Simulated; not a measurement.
# LiF (001) on BaMoO3(001): work function and capacitance, part 4 of 5

Aim: how a film of LiF (001) changes the work function of BaMoO3(001), and how thick it looks to a field.

Plane-wave DFT, PBE, built-in PAW.

So far, work function, upper face (eV): step 2 (the bare metal) 3.31; step 3 (19 atoms, units 1) 3.27; step 6 (23 atoms, units 2) 2.75.

## (8) Atoms held, 23 atoms, units 2, field -0.1 V/Å

input.yaml reads:

```yaml
crystal:
  lattice:
    - [4.0300000026, 0.0, 0.0]
    - [0.0, 4.0300000026, 0.0]
    - [0.0, 0.0, 32.3505446525]
  atoms:
    - { symbol: Ba, position: [0.0, 0.0, 0.2782024259] }
    - { symbol: O, position: [0.5, 0.5, 0.2782024259] }
    - { symbol: Mo, position: [0.5, 0.5, 0.3407673363] }
    - { symbol: O, position: [0.0, 0.5, 0.3407673363] }
    - { symbol: O, position: [0.5, 0.0, 0.3407673363] }
    - { symbol: Ba, position: [0.0, 0.0, 0.4033322468] }
    - { symbol: O, position: [0.5, 0.5, 0.4033322468] }
    - { symbol: Mo, position: [0.5, 0.5, 0.4654522279] }
    - { symbol: O, position: [0.0, 0.5, 0.4656664078] }
    - { symbol: O, position: [0.5, 0.0, 0.4656664078] }
    - { symbol: Ba, position: [0.0, 0.0, 0.5308643847] }
    - { symbol: O, position: [0.5, 0.5, 0.527931372] }
    - { symbol: Mo, position: [0.5, 0.5, 0.5892666909] }
    - { symbol: O, position: [0.0, 0.5, 0.591644025] }
    - { symbol: O, position: [0.5, 0.0, 0.591644025] }
    - { symbol: Li, position: [0.5, 0.0, 0.6609431523] }
    - { symbol: Li, position: [0.0, 0.5, 0.6609431523] }
    - { symbol: F, position: [0.5, 0.5, 0.6580458466] }
    - { symbol: F, position: [0.0, 0.0, 0.6657249688] }
    - { symbol: Li, position: [0.5, 0.5, 0.7275700826] }
    - { symbol: Li, position: [0.0, 0.0, 0.7240736313] }
    - { symbol: F, position: [0.5, 0.0, 0.7272255803] }
    - { symbol: F, position: [0.0, 0.5, 0.7272255803] }
kpoints:
  mp_grid: { grid: [8, 8, 1] }
hamiltonian:
  xc: pbe
scf:
  occupations: { method: fermi_dirac, width: 0.1 }
  convergence: { dr2_threshold: 1.0e-10 }
efield:
  axis: 3
  dipole_correction: true
  ramp_position: 0.97
  ramp_width: 0.06
  amplitude: -0.1
output:
  write_potential: true
  write_density: true
  volumetric_format: npy
```

Command:

```
$ dft run input.yaml --threads 4 --pin off --max-ram 12288MiB --backend cpu --events-out ev --progress --plain --runs-dir out
```

Numbers of over 12 decimals in the logs are rounded to 6 here.

What it wrote:

```text
[...]
Crystal: 23 atoms, lattice volume = 525.402 Å³
Basis set: ecut = 420 eV, 10301 PW (Γ)
Bands: 106, of which v1, the nominal top of the filled ones, is band 83 counted from 1 (82 counted from 0)
Symmetry: 8 space group operations
[...]
k-points: 15 of 64
[...]
k-point 0: bands = [... 79 lower, 1.7775, 3.3763, 3.4685, 3.7390, 3.7458, 3.7458, 4.7110, 4.7110, ... 19 higher]
  k-point 1: bands = [... 79 lower, 1.8283, 3.7349, 3.8366, 3.9058, 4.0606, 4.1931, 4.7229, 4.8192, ... 19 higher]
  k-point 2: bands = [... 79 lower, 1.8797, 3.7846, 4.6873, 4.7074, 4.8180, 4.8379, 5.0612, 5.2544, ... 19 higher]
  k-point 14: bands = [... 79 lower, 2.4836, 6.0104, 6.0104, 6.3570, 6.3570, 6.6430, 6.7185, 6.7185, ... 19 higher]
[key lines of the parts left out:]
SCF converged after 27 iterations
Free energy (F): -41899.981715 eV
Fermi energy:    5.204772 eV
Dipole field:    D = -0.089620 V/Å  (p = -0.260216 e·Å, saw-weighted, corrected)
```

Run time: 1.8 min. Hardware: 4 threads of Arm Neoverse V1, shared host; peak memory 1.9 GiB.

The dipole is -0.260 e·Å.

## (9) Film on the metal, relaxed, 27 atoms, units 3

System of this step: 3 units of LiF (001) on BaMoO3(001). The cell holds 27 atoms: 3 Ba, 9 O, 3 Mo, 6 Li and 6 F. Cell: a = 4.030 Å, b = 4.030 Å, c = 34.366 Å, α = 90.0°, β = 90.0°, γ = 90.0°. Regions: metal, 15 atoms (3 Ba, 9 O and 3 Mo); film, 12 atoms (6 Li and 6 F). Vacuum lies along c.

The next thickness, treated alike, to see whether the work function has settled and what the added layers screen.

input.yaml reads:

```yaml
crystal:
  lattice:
    - [4.0300000026, 0.0, 0.0]
    - [0.0, 4.0300000026, 0.0]
    - [0.0, 0.0, 34.3655446525]
  atoms:
    - { symbol: Ba, position: [0.0, 0.0, 0.2618902186] }
    - { symbol: O, position: [0.5, 0.5, 0.2618902186] }
    - { symbol: Mo, position: [0.5, 0.5, 0.3207866787] }
    - { symbol: O, position: [0.0, 0.5, 0.3207866787] }
    - { symbol: O, position: [0.5, 0.0, 0.3207866787] }
    - { symbol: Ba, position: [0.0, 0.0, 0.3796831388] }
    - { symbol: O, position: [0.5, 0.5, 0.3796831388] }
    - { symbol: Mo, position: [0.5, 0.5, 0.438579599] }
    - { symbol: O, position: [0.0, 0.5, 0.438579599] }
    - { symbol: O, position: [0.5, 0.0, 0.438579599] }
    - { symbol: Ba, position: [0.0, 0.0, 0.4974760591] }
    - { symbol: O, position: [0.5, 0.5, 0.4974760591] }
    - { symbol: Mo, position: [0.5, 0.5, 0.5563725192] }
    - { symbol: O, position: [0.0, 0.5, 0.5563725192] }
    - { symbol: O, position: [0.5, 0.0, 0.5563725192] }
    - { symbol: Li, position: [0.5, 0.0, 0.6208411614] }
    - { symbol: Li, position: [0.0, 0.5, 0.6208411614] }
    - { symbol: F, position: [0.5, 0.5, 0.6208411614] }
    - { symbol: F, position: [0.0, 0.0, 0.6208411614] }
    - { symbol: Li, position: [0.5, 0.5, 0.6794754714] }
    - { symbol: Li, position: [0.0, 0.0, 0.6794754714] }
    - { symbol: F, position: [0.5, 0.0, 0.6794754714] }
    - { symbol: F, position: [0.0, 0.5, 0.6794754714] }
    - { symbol: Li, position: [0.5, 0.0, 0.7381097814] }
    - { symbol: Li, position: [0.0, 0.5, 0.7381097814] }
    - { symbol: F, position: [0.5, 0.5, 0.7381097814] }
    - { symbol: F, position: [0.0, 0.0, 0.7381097814] }
kpoints:
  mp_grid: { grid: [8, 8, 1] }
hamiltonian:
  xc: pbe
scf:
  occupations: { method: fermi_dirac, width: 0.1 }
  convergence: { dr2_threshold: 1.0e-09 }
efield:
  axis: 3
  dipole_correction: true
  ramp_position: 0.97
  ramp_width: 0.06
relax:
  f_tol: 0.01
  max_steps: 90
  constraints: [{ sites: [0, 1, 2, 3, 4, 5, 6] }]
output:
  write_potential: true
  write_density: true
  volumetric_format: npy
```

What it wrote:

```text
[...]
Crystal: 27 atoms, lattice volume = 558.127 Å³
Basis set: ecut = 420 eV, 10947 PW (Γ), exchange–correlation on 54×54×480 points (8 copies of the dense FFT grid, shifted against one another)
Bands: 120, of which v1, the nominal top of the filled ones, is band 93 counted from 1 (92 counted from 0)
Symmetry: 8 space group operations
[...]
- { symbol: F, position: [0, 0.0, 0.627445] }
    - { symbol: Li, position: [0.5, 0.5, 0.687220] }
    - { symbol: Li, position: [0, 0.0, 0.683460] }
    - { symbol: F, position: [0.5, 0.0, 0.684396] }
    - { symbol: F, position: [0, 0.5, 0.684396] }
    - { symbol: Li, position: [0.5, 0.0, 0.742858] }
    - { symbol: Li, position: [0, 0.5, 0.742858] }
    - { symbol: F, position: [0.5, 0.5, 0.744854] }
    - { symbol: F, position: [0, 0.0, 0.745144] }
[key lines of the parts left out:]
SCF converged after 9 iterations
Free energy (F): -43932.321817 eV
Fermi energy:    5.091770 eV
Dipole field:    D = -0.033190 V/Å  (p = -0.102373 e·Å, saw-weighted, corrected)
Work function:   Φ+ = 2.8287 eV   Φ− = 1.6875 eV
```

It took 7.1 min on 4 threads; peak memory 2 GiB.

The steps of the relaxation:

```tsv
step	energy less that of the first step (eV)	largest force component (eV/Å)
1	0.0000	1.8164
2	-0.0974	0.7048
3	-0.1602	0.2684
4	-0.1816	0.1575
5	-0.1916	0.2211
6	-0.1942	0.1382
7	-0.1985	0.0521
8	-0.1988	0.0234
9	-0.1989	0.0100
```

The run keeps the 8 symmetry operations that it works with, so distortions that break them were not tested.

The atoms that moved most (Å):

```tsv
atom	dx	dy	dz	length
Li20	0.000	0.000	0.266	0.266
F27	0.000	0.000	0.242	0.242
F26	0.000	0.000	0.232	0.232
F19	0.000	0.000	0.227	0.227
F22	0.000	0.000	0.169	0.169
F23	0.000	0.000	0.169	0.169
Li25	0.000	0.000	0.163	0.163
Li24	0.000	0.000	0.163	0.163
```

The relaxation took 9 steps and lowered the energy by 0.20 eV; the largest force on the free atoms ends at 0.0100 eV/Å.

The work function is now 2.83 eV, -0.49 eV from the bare metal.

## (10) Single point, 27 atoms, units 3, field 0.1 V/Å

input.yaml reads:

```yaml
crystal:
  lattice:
    - [4.0300000026, 0.0, 0.0]
    - [0.0, 4.0300000026, 0.0]
    - [0.0, 0.0, 34.3655446525]
  atoms:
    - { symbol: Ba, position: [0.0, 0.0, 0.2618902186] }
    - { symbol: O, position: [0.5, 0.5, 0.2618902186] }
    - { symbol: Mo, position: [0.5, 0.5, 0.3207866787] }
    - { symbol: O, position: [0.0, 0.5, 0.3207866787] }
    - { symbol: O, position: [0.5, 0.0, 0.3207866787] }
    - { symbol: Ba, position: [0.0, 0.0, 0.3796831388] }
    - { symbol: O, position: [0.5, 0.5, 0.3796831388] }
    - { symbol: Mo, position: [0.5, 0.5, 0.4381613839] }
    - { symbol: O, position: [0.0, 0.5, 0.4383616089] }
    - { symbol: O, position: [0.5, 0.0, 0.4383616089] }
    - { symbol: Ba, position: [0.0, 0.0, 0.4997401303] }
    - { symbol: O, position: [0.5, 0.5, 0.4969617328] }
    - { symbol: Mo, position: [0.5, 0.5, 0.5547160422] }
    - { symbol: O, position: [0.0, 0.5, 0.5569857697] }
    - { symbol: O, position: [0.5, 0.0, 0.5569857697] }
    - { symbol: Li, position: [0.5, 0.0, 0.6220595307] }
    - { symbol: Li, position: [0.0, 0.5, 0.6220595307] }
    - { symbol: F, position: [0.5, 0.5, 0.6192722408] }
    - { symbol: F, position: [0.0, 0.0, 0.6274447853] }
    - { symbol: Li, position: [0.5, 0.5, 0.6872196371] }
    - { symbol: Li, position: [0.0, 0.0, 0.6834602316] }
    - { symbol: F, position: [0.5, 0.0, 0.6843963479] }
    - { symbol: F, position: [0.0, 0.5, 0.6843963479] }
    - { symbol: Li, position: [0.5, 0.0, 0.7428577472] }
    - { symbol: Li, position: [0.0, 0.5, 0.7428577472] }
    - { symbol: F, position: [0.5, 0.5, 0.744854167] }
    - { symbol: F, position: [0.0, 0.0, 0.7451440251] }
kpoints:
  mp_grid: { grid: [8, 8, 1] }
hamiltonian:
  xc: pbe
scf:
  occupations: { method: fermi_dirac, width: 0.1 }
  convergence: { dr2_threshold: 1.0e-10 }
efield:
  axis: 3
  dipole_correction: true
  ramp_position: 0.97
  ramp_width: 0.06
  amplitude: 0.1
output:
  write_potential: true
  write_density: true
  volumetric_format: npy
```

What it wrote:

```text
[...]
Crystal: 27 atoms, lattice volume = 558.127 Å³
Basis set: ecut = 420 eV, 10947 PW (Γ)
Bands: 120, of which v1, the nominal top of the filled ones, is band 93 counted from 1 (92 counted from 0)
Symmetry: 8 space group operations
[...]
k-points: 15 of 64
[...]
k-point 0: bands = [... 89 lower, 1.4918, 3.0789, 3.1715, 3.4397, 3.4554, 3.4554, 4.4220, 4.4220, ... 23 higher]
  k-point 1: bands = [... 89 lower, 1.5526, 3.4429, 3.5407, 3.6092, 3.7691, 3.8951, 4.4337, 4.5299, ... 23 higher]
  k-point 2: bands = [... 89 lower, 1.6043, 3.4935, 4.3949, 4.4107, 4.5249, 4.5437, 4.7637, 4.9640, ... 23 higher]
  k-point 14: bands = [... 89 lower, 2.1966, 5.7153, 5.7153, 6.0635, 6.0635, 6.3474, 6.4263, 6.4263, ... 23 higher]
[key lines of the parts left out:]
SCF converged after 35 iterations
Free energy (F): -43932.319886 eV
Fermi energy:    4.904620 eV
Dipole field:    D = 0.024378 V/Å  (p = 0.075193 e·Å, saw-weighted, corrected)
```

It took 3.5 min on 4 threads; peak memory 2.2 GiB; 13 min of CPU time.

The dipole is 0.0752 e·Å.

## (11) Single point, 27 atoms, units 3, field -0.1 V/Å

Changes to input.yaml since step 10:

```diff
@@ -45,3 +45,3 @@
   ramp_width: 0.06
-  amplitude: 0.1
+  amplitude: -0.1
 output:
```

What it wrote:

```text
[...]
Crystal: 27 atoms, lattice volume = 558.127 Å³
Basis set: ecut = 420 eV, 10947 PW (Γ)
Bands: 120, of which v1, the nominal top of the filled ones, is band 93 counted from 1 (92 counted from 0)
Symmetry: 8 space group operations
[...]
k-points: 15 of 64
[...]
k-point 0: bands = [... 89 lower, 1.8438, 3.4447, 3.5367, 3.8051, 3.8156, 3.8156, 4.7810, 4.7810, ... 23 higher]
  k-point 1: bands = [... 89 lower, 1.8976, 3.8046, 3.9052, 3.9741, 4.1297, 4.2590, 4.7930, 4.8889, ... 23 higher]
  k-point 2: bands = [... 89 lower, 1.9489, 3.8545, 4.7567, 4.7758, 4.8863, 4.9067, 5.1269, 5.3233, ... 23 higher]
  k-point 14: bands = [... 89 lower, 2.5476, 6.0782, 6.0782, 6.4248, 6.4248, 6.7114, 6.7871, 6.7871, ... 23 higher]
[key lines of the parts left out:]
SCF converged after 33 iterations
Free energy (F): -43932.340130 eV
Fermi energy:    5.272947 eV
Dipole field:    D = -0.089525 V/Å  (p = -0.276131 e·Å, saw-weighted, corrected)
```

Run time: 3.2 min. Hardware: 4 threads; peak memory 2.2 GiB; 12 min of CPU time.

The dipole is -0.276 e·Å.

## (12) Film on the metal, relaxed, 35 atoms, units 5

System of this step: 5 units of LiF (001) on BaMoO3(001). The cell holds 35 atoms: 3 Ba, 9 O, 3 Mo, 10 Li and 10 F. Its edges and angles: a = 4.030 Å, b = 4.030 Å, c = 38.396 Å, α = 90.0°, β = 90.0°, γ = 90.0°. Regions: metal, 15 atoms (3 Ba, 9 O and 3 Mo); film, 20 atoms (10 Li and 10 F). Vacuum lies along c.

The next thickness, treated alike, to see whether the work function has settled and what the added layers screen.

input.yaml reads:

```yaml
crystal:
  lattice:
    - [4.0300000026, 0.0, 0.0]
    - [0.0, 4.0300000026, 0.0]
    - [0.0, 0.0, 38.3955446525]
  atoms:
    - { symbol: Ba, position: [0.0, 0.0, 0.2344021964] }
    - { symbol: O, position: [0.5, 0.5, 0.2344021964] }
    - { symbol: Mo, position: [0.5, 0.5, 0.2871168785] }
    - { symbol: O, position: [0.0, 0.5, 0.2871168785] }
    - { symbol: O, position: [0.5, 0.0, 0.2871168785] }
    - { symbol: Ba, position: [0.0, 0.0, 0.3398315606] }
    - { symbol: O, position: [0.5, 0.5, 0.3398315606] }
    - { symbol: Mo, position: [0.5, 0.5, 0.3925462427] }
    - { symbol: O, position: [0.0, 0.5, 0.3925462427] }
    - { symbol: O, position: [0.5, 0.0, 0.3925462427] }
    - { symbol: Ba, position: [0.0, 0.0, 0.4452609248] }
    - { symbol: O, position: [0.5, 0.5, 0.4452609248] }
    - { symbol: Mo, position: [0.5, 0.5, 0.4979756069] }
    - { symbol: O, position: [0.0, 0.5, 0.4979756069] }
    - { symbol: O, position: [0.5, 0.0, 0.4979756069] }
    - { symbol: Li, position: [0.5, 0.0, 0.5556776143] }
    - { symbol: Li, position: [0.0, 0.5, 0.5556776143] }
    - { symbol: F, position: [0.5, 0.5, 0.5556776143] }
    - { symbol: F, position: [0.0, 0.0, 0.5556776143] }
    - { symbol: Li, position: [0.5, 0.5, 0.6081576616] }
    - { symbol: Li, position: [0.0, 0.0, 0.6081576616] }
    - { symbol: F, position: [0.5, 0.0, 0.6081576616] }
    - { symbol: F, position: [0.0, 0.5, 0.6081576616] }
    - { symbol: Li, position: [0.5, 0.0, 0.6606377089] }
    - { symbol: Li, position: [0.0, 0.5, 0.6606377089] }
    - { symbol: F, position: [0.5, 0.5, 0.6606377089] }
    - { symbol: F, position: [0.0, 0.0, 0.6606377089] }
    - { symbol: Li, position: [0.5, 0.5, 0.7131177562] }
    - { symbol: Li, position: [0.0, 0.0, 0.7131177562] }
    - { symbol: F, position: [0.5, 0.0, 0.7131177562] }
    - { symbol: F, position: [0.0, 0.5, 0.7131177562] }
    - { symbol: Li, position: [0.5, 0.0, 0.7655978036] }
    - { symbol: Li, position: [0.0, 0.5, 0.7655978036] }
    - { symbol: F, position: [0.5, 0.5, 0.7655978036] }
    - { symbol: F, position: [0.0, 0.0, 0.7655978036] }
kpoints:
  mp_grid: { grid: [8, 8, 1] }
hamiltonian:
  xc: pbe
scf:
  occupations: { method: fermi_dirac, width: 0.1 }
  convergence: { dr2_threshold: 1.0e-09 }
efield:
  axis: 3
  dipole_correction: true
  ramp_position: 0.97
  ramp_width: 0.06
relax:
  f_tol: 0.01
  max_steps: 90
  constraints: [{ sites: [0, 1, 2, 3, 4, 5, 6] }]
output:
  write_potential: true
  write_density: true
  volumetric_format: npy
```

What it wrote:

```text
[...]
Crystal: 35 atoms, lattice volume = 623.578 Å³
Basis set: ecut = 420 eV, 12209 PW (Γ), exchange–correlation on 54×54×540 points (8 copies of the dense FFT grid, shifted against one another)
Bands: 148, of which v1, the nominal top of the filled ones, is band 113 counted from 1 (112 counted from 0)
Symmetry: 8 space group operations
[...]
- { symbol: F, position: [0, 0.0, 0.666394] }
    - { symbol: Li, position: [0.5, 0.5, 0.720091] }
    - { symbol: Li, position: [0, 0.0, 0.719824] }
    - { symbol: F, position: [0.5, 0.0, 0.719640] }
    - { symbol: F, position: [0, 0.5, 0.719640] }
    - { symbol: Li, position: [0.5, 0.0, 0.771771] }
    - { symbol: Li, position: [0, 0.5, 0.771771] }
    - { symbol: F, position: [0.5, 0.5, 0.773540] }
    - { symbol: F, position: [0, 0.0, 0.773553] }
[key lines of the parts left out:]
SCF converged after 8 iterations
Free energy (F): -47996.997160 eV
Fermi energy:    5.191300 eV
Dipole field:    D = -0.029393 V/Å  (p = -0.101291 e·Å, saw-weighted, corrected)
Work function:   Φ+ = 2.8162 eV   Φ− = 1.6864 eV
```

Wall time 9.9 min (4 threads); peak memory 2.5 GiB.

The steps of the relaxation:

```tsv
step	energy less that of the first step (eV)	largest force component (eV/Å)
1	0.0000	1.8165
2	-0.0944	0.7117
3	-0.1616	0.2493
4	-0.1838	0.1445
5	-0.1996	0.0683
6	-0.2029	0.0136
7	-0.2030	0.0147
8	-0.2030	0.0042
```

The run keeps the 8 symmetry operations that it works with, so distortions that break them were not tested.

The atoms that moved most (Å):

```tsv
atom	dx	dy	dz	length
F35	0.000	0.000	0.305	0.305
F34	0.000	0.000	0.305	0.305
Li28	0.000	0.000	0.268	0.268
Li29	0.000	0.000	0.257	0.257
Li20	0.000	0.000	0.251	0.251
F30	0.000	0.000	0.250	0.250
F31	0.000	0.000	0.250	0.250
Li32	0.000	0.000	0.237	0.237
```

Final coordinates:

```cif
data_structure
_symmetry_space_group_name_H-M 'P 1'
_symmetry_Int_Tables_number 1
_cell_length_a 4.0300
_cell_length_b 4.0300
_cell_length_c 38.3955
_cell_angle_alpha 90.000
_cell_angle_beta 90.000
_cell_angle_gamma 90.000
_cell_volume 623.58
loop_
_atom_site_label
_atom_site_type_symbol
_atom_site_fract_x
_atom_site_fract_y
_atom_site_fract_z
_atom_site_occupancy
Ba1 Ba 0.00000 0.00000 0.23440 1
O2 O 0.50000 0.50000 0.23440 1
Mo3 Mo 0.50000 0.50000 0.28712 1
O4 O 0.00000 0.50000 0.28712 1
O5 O 0.50000 0.00000 0.28712 1
Ba6 Ba 0.00000 0.00000 0.33983 1
O7 O 0.50000 0.50000 0.33983 1
Mo8 Mo 0.50000 0.50000 0.39217 1
O9 O 0.00000 0.50000 0.39235 1
O10 O 0.50000 0.00000 0.39235 1
Ba11 Ba 0.00000 0.00000 0.44729 1
O12 O 0.50000 0.50000 0.44481 1
Mo13 Mo 0.50000 0.50000 0.49650 1
O14 O 0.00000 0.50000 0.49852 1
O15 O 0.50000 0.00000 0.49852 1
Li16 Li 0.50000 0.00000 0.55676 1
Li17 Li 0.00000 0.50000 0.55676 1
F18 F 0.50000 0.50000 0.55429 1
F19 F 0.00000 0.00000 0.56148 1
Li20 Li 0.50000 0.50000 0.61470 1
Li21 Li 0.00000 0.00000 0.61150 1
F22 F 0.50000 0.00000 0.61257 1
F23 F 0.00000 0.50000 0.61257 1
Li24 Li 0.50000 0.00000 0.66618 1
Li25 Li 0.00000 0.50000 0.66618 1
F26 F 0.50000 0.50000 0.66626 1
F27 F 0.00000 0.00000 0.66639 1
Li28 Li 0.50000 0.50000 0.72009 1
Li29 Li 0.00000 0.00000 0.71982 1
F30 F 0.50000 0.00000 0.71964 1
F31 F 0.00000 0.50000 0.71964 1
Li32 Li 0.50000 0.00000 0.77177 1
Li33 Li 0.00000 0.50000 0.77177 1
F34 F 0.50000 0.50000 0.77354 1
F35 F 0.00000 0.00000 0.77355 1
```

Running mean over 4.048 and then 2.015 Å of the planar mean; the ramp of the sawtooth is left out. Electron's electrostatic potential energy less the Fermi level against z:

```tsv
z (Å)	electron's electrostatic potential energy less the Fermi level (eV)
4	1.59
6	0.709
8	-3.58
10	-8.26
12	-8.71
14	-8.58
16	-8.53
18	-8.09
20	-6.23
22	-4.00
24	-4.02
26	-4.16
28	-4.13
30	-1.83
32	1.59
34	2.81
```

The relaxation took 8 steps and lowered the energy by 0.20 eV; the largest force on the free atoms ends at 0.0042 eV/Å.

By hand: a sheet of dipoles makes a step −p/(ε₀A) in the electron's potential. With e/ε₀ = 180.95 V·Å, p = -0.1013 e·Å and A = 16.24 Å², that is −180.95 × (-0.1013) / 16.24 = +1.129 eV, and the two vacuum levels of the run differ by +1.130 eV.

The work function is now 2.82 eV, -0.50 eV from the bare metal.

(Continued in part 5 of 5.)

[Logs are printed without paths, hosts, clocks, repeated set-up lines and the standing remarks that a program may print on its own settings, such as how far it seeks lower states.]

[Hosts, paths, dates, database ids (printed as entryN), source tags and the programs' standing remarks are cut or masked in the printed files.]

[Maps of the electrostatic potential energy from the program leave out the sawtooth potential of an applied field or a dipole correction, so their vacuum need not be flat; planar profiles and work functions include it.]
